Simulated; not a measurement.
# The Ga2Se2 bilayer (AB) between two gates, part 3 of 3

How do the bands of the Ga2Se2 bilayer (AB) follow a displacement field between two gates?

Plane-wave DFT, PBE-D3(BJ), built-in PAW (set soft_1); PAW set soft_1 (the session's first sound run).

So far, gap, the smaller of path and mesh (eV): step 3 (gated layer, displacement field 0) 1.50; step 4 (displacement field 0.905 V/nm) 1.50; step 5 (displacement field 1.81 V/nm) 1.48; step 6 (displacement field 2.71 V/nm) 1.44.

**7. Gated layer, displacement field 3.62 V/nm**

input.yaml reads:

```yaml
crystal:
  lattice:
    - [3.7711313932, 0.0, 0.0]
    - [-1.8855656966, 3.2658955875, 0.0]
    - [0.0, 0.0, 54.9559129146]
  atoms:
    - { symbol: Se, position: [0.3333333333, 0.6666666667, 0.3839441269] }
    - { symbol: Ga, position: [0.0, 0.0, 0.4054308597] }
    - { symbol: Ga, position: [0.0, 0.0, 0.449920689] }
    - { symbol: Se, position: [0.3333333333, 0.6666666667, 0.4713407153] }
    - { symbol: Se, position: [0.6666666667, 0.3333333333, 0.5286397999] }
    - { symbol: Ga, position: [0.3333333333, 0.6666666667, 0.5500816698] }
    - { symbol: Ga, position: [0.3333333333, 0.6666666667, 0.5945696117] }
    - { symbol: Se, position: [0.6666666667, 0.3333333333, 0.6160558731] }
  periodic: [true, true, false]
  symmetry: { detect: true }
kpoints:
  mp_grid: { grid: [24, 24, 1] }
  band_path:
    path: [[0, 0, 0], [0.5, 0, 0], [0.33333333, 0.33333333, 0], [0, 0, 0]]
    npoints: 16
hamiltonian:
  xc: pbe
  dispersion: d3bj
  pseudopotentials: { kind: paw, paw: { folder: soft_1 } }
scf:
  occupations: { method: fermi_dirac, width: 0.02585 }
  convergence: { dr2_threshold: 1.0e-10 }
output:
  forces: true
  eigenvalues: true
  dos: { projected: true, e_range: [-3, 3], de: 0.01 }
  write_potential: true
  write_density: true
  volumetric_format: npy
  elf: true
external_charges:
  - { charge: 0, barrier: 10, axis: 3, height: 37.356, sigma: 0.25 }
  - { charge: -0.024632, axis: 3, height: 38.856, sigma: 0.5 }
  - { charge: 0, barrier: 10, axis: 3, height: 17.6, sigma: 0.25 }
  - { charge: 0.024632, axis: 3, height: 16.1, sigma: 0.5 }
```

Started as:

```bash
> dft run input.yaml --threads 4 --pin off --max-ram 16384MiB --backend cpu --events-out ev --progress --plain --runs-dir out
```

Numbers of over 12 decimals in the logs are rounded to 6 here.

The program printed:

```text
[...]
Crystal: 8 atoms, lattice volume = 676.844 Å³
Basis set: ecut = 420 eV, 13275 PW (Γ), exchange–correlation on 54×54×750 points (8 copies of the dense FFT grid, shifted against one another)
Bands: 70, of which v1, the nominal top of the filled ones, is band 58 counted from 1 (57 counted from 0)
Symmetry: 6 space group operations
[...]
k-points: 61 of 576 (time reversal used)
[...]
--- Band table (eV; the first three rows and the last of 61) ---
  k-point 0: bands = [... 54 lower, -6.1854, -5.9901, -5.9901, -5.4270, -3.9789, -3.3087, -2.9781, -2.5941, ... 8 higher]
  k-point 1: bands = [... 54 lower, -6.1790, -6.1227, -6.0178, -5.3971, -3.8259, -3.1922, -2.8492, -2.4613, ... 8 higher]
  k-point 2: bands = [... 54 lower, -6.2972, -6.0967, -6.0930, -5.3688, -3.4843, -2.9221, -2.5523, -2.1584, ... 8 higher]
  k-point 60: bands = [... 54 lower, -7.5491, -7.5261, -7.0301, -7.0005, -3.3989, -3.1199, -2.5886, -2.2694, ... 8 higher]
[key lines of the parts left out:]
SCF converged after 18 iterations
Free energy (F): -37015.131166 eV
Fermi energy:    -4.629035 eV
```

It took 4 min on 4 threads of Arm Neoverse V1, shared host; peak memory 2.9 GiB.

The gap, the smaller of path and mesh, is 1.389 eV.

**8. Gated layer, displacement field -1.81 V/nm**

Changes to input.yaml since step 7:

```diff
@@ -38,4 +38,4 @@
   - { charge: 0, barrier: 10, axis: 3, height: 37.356, sigma: 0.25 }
-  - { charge: -0.024632, axis: 3, height: 38.856, sigma: 0.5 }
+  - { charge: 0.012316, axis: 3, height: 38.856, sigma: 0.5 }
   - { charge: 0, barrier: 10, axis: 3, height: 17.6, sigma: 0.25 }
-  - { charge: 0.024632, axis: 3, height: 16.1, sigma: 0.5 }
+  - { charge: -0.012316, axis: 3, height: 16.1, sigma: 0.5 }
```

The program printed:

```text
[...]
Crystal: 8 atoms, lattice volume = 676.844 Å³
Basis set: ecut = 420 eV, 13275 PW (Γ), exchange–correlation on 54×54×750 points (8 copies of the dense FFT grid, shifted against one another)
Bands: 70, of which v1, the nominal top of the filled ones, is band 58 counted from 1 (57 counted from 0)
Symmetry: 6 space group operations
[...]
k-points: 61 of 576 (time reversal used)
[...]
--- Band table (eV; the first three rows and the last of 61) ---
  k-point 0: bands = [... 54 lower, -6.2330, -6.0846, -6.0846, -5.4514, -3.9274, -3.3455, -2.8923, -2.6721, ... 8 higher]
  k-point 1: bands = [... 54 lower, -6.2598, -6.1259, -6.1118, -5.4229, -3.7700, -3.2333, -2.7625, -2.5393, ... 8 higher]
  k-point 2: bands = [... 54 lower, -6.3433, -6.1894, -6.0648, -5.3967, -3.4191, -2.9714, -2.4655, -2.2359, ... 8 higher]
  k-point 60: bands = [... 54 lower, -7.4468, -7.3253, -7.2281, -7.0241, -3.3746, -3.0804, -2.5576, -2.3293, ... 8 higher]
[key lines of the parts left out:]
SCF converged after 17 iterations
Free energy (F): -37015.159236 eV
Fermi energy:    -4.617833 eV
```

Wall time 3.6 min (4 threads); peak memory 2.9 GiB.

The gap, the smaller of path and mesh, is 1.469 eV.

**9. The series together**

This step: plane-wave DFT, PBE-D3(BJ), built-in PAW (set soft_1); response to a displacement field between two gates; PAW set soft_1.

The potential behind each gate is read from every run and counted from the uncharged case.

This step gave:

- electrostatic distance between the gates: 9.237 Å
- geometric distance between the gates: 22.76 Å

Electron's potential behind the upper gate less behind the lower, less the value without field. Step of the electron's potential energy between the gates against displacement field D/eps0:

```
displacement field D/eps0 (V/nm)  step of the electron's potential energy between the gates (eV)
                           -1.81                                                           -1.67
                            0.00                                                               0
                            0.90                                                           0.836
                            1.81                                                            1.67
                            2.71                                                            2.51
                            3.62                                                            3.34
```

The smaller of the gaps on the path and on the k-mesh, counted as 0 under 0.03 eV. Table of gap by displacement field D/eps0:

```
displacement field D/eps0 (V/nm)  gap (eV)
                           -1.81      1.47
                            0.00      1.50
                            0.90      1.50
                            1.81      1.48
                            2.71      1.44
                            3.62      1.39
```

By hand: 3.62 V/nm over the 22.76 Å between the sheets would give 8.24 V in vacuum; the run has 3.34 V, as over 9.23 Å.

**10. The same run with other settings**

This step: plane-wave DFT, PBE-D3(BJ), built-in PAW.

An input spoilt on purpose, to show how the run answers: it repeats the earlier run at 0.905 V/nm with scf.occupations from method: fermi_dirac, width: 0.02585 removed, and scf.max_iter set to 80.

input.yaml, the sections that differ from step 8:

```yaml
scf:
  convergence: { dr2_threshold: 1.0e-10 }
  max_iter: 80
output:
  forces: true
  eigenvalues: true
  write_potential: true
  write_density: true
  volumetric_format: npy
external_charges:
  - { charge: 0, barrier: 10, axis: 3, height: 37.356, sigma: 0.25 }
  - { charge: -0.006158, axis: 3, height: 38.856, sigma: 0.5 }
  - { charge: 0, barrier: 10, axis: 3, height: 17.6, sigma: 0.25 }
  - { charge: 0.006158, axis: 3, height: 16.1, sigma: 0.5 }
# crystal, kpoints, hamiltonian: as in step 8
```

The program printed:

```text
Error: YAML parse error: `scf.occupations.method` is required: fixed only where the cell keeps a band gap throughout the run, explicit beside scf.occupations.values (under evaluate: without them), else a smearing such as fermi_dirac (scf.occupations.width is optional; its entry in the input reference gives the default)
```

Run time: 0.02 s. Hardware: 4 threads; peak memory 0.023 GiB.

The input was rejected at the start.

The program's message: “Error: YAML parse error: `scf.occupations.method` is required: fixed only where the cell keeps a band gap throughout the run, explicit beside scf.occupations.values (under evaluate: without them), els …”

The fault put into the input: no occupation method.

**11. Varying the input**

This step: plane-wave DFT, PBE-D3(BJ), built-in PAW (set soft_1).

Another changed input: it repeats the earlier run at 0.905 V/nm with scf.occupations.method from fermi_dirac to methfessel_paxton and scf.occupations.width from 0.02585 to 0.005.

Changes to input.yaml since step 10:

```diff
@@ -26,4 +26,4 @@
 scf:
+  occupations: { method: methfessel_paxton, width: 0.005 }
   convergence: { dr2_threshold: 1.0e-10 }
-  max_iter: 80
 output:
```

The program printed:

```text
[...]
Crystal: 8 atoms, lattice volume = 676.844 Å³
Basis set: ecut = 420 eV, 13275 PW (Γ), exchange–correlation on 54×54×750 points (8 copies of the dense FFT grid, shifted against one another)
Bands: 70, of which v1, the nominal top of the filled ones, is band 58 counted from 1 (57 counted from 0)
Symmetry: 6 space group operations
[...]
k-points: 61 of 576 (time reversal used)
[...]
SCF iter  17: F=-37015.166949 eV  HF=-37015.166949 eV  |F-HF|=3.64e-10  |Δ(HF+E_count)|=  6.11e-10  S|Δr|=    0.00e0  Δρ=4.25e-8  dr2=1.90e-11  ethr=1.00e-12  ⟨swp⟩=19.3  Hψ=36310  notcnv=0
SCF 1 converged in 17 iterations: F = -37015.166949 eV  dr2 = 1.90e-11
[...]
SCF converged after 17 iterations
Stability not checked: this state was not tested for a lower state beside it, because cold or Methfessel-Paxton smearing, or corrected tetrahedra, fill the levels in a way that the test cannot read (fill_not_monotonic; see scf.lower_state_search)
Free energy (F): -37015.166949 eV
[...]
Internal energy: -37015.166949 eV  (E = F + TS)
E sigma→0 (E₀):  -37015.166949 eV
Fermi energy:    -4.661455 eV
Step filling:    the computed levels leave a gap of 1.4979 eV = 299.6 smearing widths at the electron count; against every level under it full and every level over it empty, smearing changes F+E_penalty+E_count by +0.00e0 meV and its σ→0 estimate by +0.00e0 meV
[...]
--- Forces (eV/Å), atoms and charges each counted from 1 ---
  atom   1  Se     0.00000000     0.00000000    -0.00767337
  atom   2  Ga     0.00000000     0.00000000     0.01564126
  atom   3  Ga     0.00000000     0.00000000     0.01257547
  atom   4  Se     0.00000000     0.00000000    -0.01171392
  atom   5  Se    -0.00000000     0.00000000    -0.01331593
  atom   6  Ga     0.00000000     0.00000000     0.01271529
  atom   7  Ga     0.00000000     0.00000000     0.01151880
  atom   8  Se    -0.00000000     0.00000000    -0.01885395
  external charge   1     0.00000000     0.00000000     0.00736263
  external charge   2     0.00000000     0.00000000    -0.00027875
  external charge   3     0.00000000     0.00000000    -0.00825662
  external charge   4     0.00000000     0.00000000     0.00027837
  max |Σ_I F_I| component, the external charges' with the atoms': 7.16e-7 eV/Å
--- Band table (eV; the first three rows and the last of 61) ---
  k-point 0: bands = [... 54 lower, -6.2502, -6.1653, -6.1653, -5.4598, -3.9125, -3.3539, -2.8285, -2.7406, ... 8 higher]
  k-point 1: bands = [... 54 lower, -6.2774, -6.1917, -6.1201, -5.4333, -3.7520, -3.2448, -2.6974, -2.6084, ... 8 higher]
  k-point 2: bands = [... 54 lower, -6.3556, -6.2671, -6.0496, -5.4104, -3.3938, -2.9908, -2.3970, -2.3064, ... 8 higher]
  k-point 60: bands = [... 54 lower, -7.4391, -7.3848, -7.1632, -7.0818, -3.2347, -3.2318, -2.4635, -2.4051, ... 8 higher]
```

Run time: 3.5 min. Hardware: 4 threads; peak memory 2.5 GiB; 14 min of CPU time.

Numbers from this step:

| Quantity | Value |
| --- | --- |
| gap on the k-mesh | 1.498 eV |
| gap along the path | 1.499 eV |
| smallest direct gap along the path | 1.547 eV |
| gap, the smaller of path and mesh | 1.498 eV |
| potential beyond the upper barrier and gate, less the barrier, from the Fermi level | 5.067 eV |

The electronic bands at the labelled points (eV, zero at the Fermi level of the run, which the smearing sets inside the gap):

```
  point  band 55  band 56  band 57  band 58  band 59  band 60  band 61  band 62
      Γ    -1.59    -1.50    -1.50    -0.80     0.75     1.31     1.83     1.92
halfway    -2.28    -2.17    -1.42    -1.15     1.59     1.76     1.92     2.07
      M    -2.81    -2.69    -2.41    -2.34     0.95     1.05     1.32     1.45
halfway    -2.79    -2.65    -2.40    -2.34     1.59     1.77     1.79     2.04
      K    -2.78    -2.72    -2.50    -2.42     1.43     1.43     2.20     2.26
halfway    -2.79    -2.77    -1.43    -1.26     2.26     2.32     2.43     2.51
      Γ    -1.59    -1.50    -1.50    -0.80     0.75     1.31     1.83     1.92
```

```
                                                                                quantity  this run  earlier run  difference
                                                                 gap along the path (eV)     1.499        1.499      2.0e-6
                                                 smallest direct gap along the path (eV)     1.547        1.547      1.0e-6
                                                                  gap on the k-mesh (eV)     1.498        1.498      8.0e-7
potential beyond the upper barrier and gate, less the barrier, from the Fermi level (eV)     5.067        5.023       0.044
```

What moves beyond 0.01 in its unit (for the dipole 0.5 % and 5e-5 e·Å): potential beyond the upper barrier and gate, less the barrier, from the Fermi level (+0.0436 eV).

**12. Results**

| Quantity | Value |
| --- | --- |
| gap with uncharged gates | 1.50 eV |
| electrostatic distance between the gates | 9.24 Å |
| geometric distance between the gates | 22.8 Å |
| gap at 3.62 V/nm | 1.39 eV |

The gap goes from 1.50 to 1.39 eV at 3.6 V/nm. The layers screen the field: the voltage is that of a vacuum gap 13.5 Å narrower than the real distance. The gates are charged sheets behind model barriers, not atoms. Gaps are the smaller of those on the path and on the mesh; band edges between these points would make them smaller still. Spin-orbit coupling is left out.

[Logs are printed without paths, hosts, clocks, repeated set-up lines and the standing remarks that a program may print on its own settings, such as how far it seeks lower states.]

[Hosts, paths, dates, database ids (printed as entryN), source tags and the programs' standing remarks are cut or masked in the printed files.]

[Maps of the electrostatic potential energy from the program leave out the sawtooth potential of an applied field or a dipole correction, so their vacuum need not be flat; planar profiles and work functions include it.]
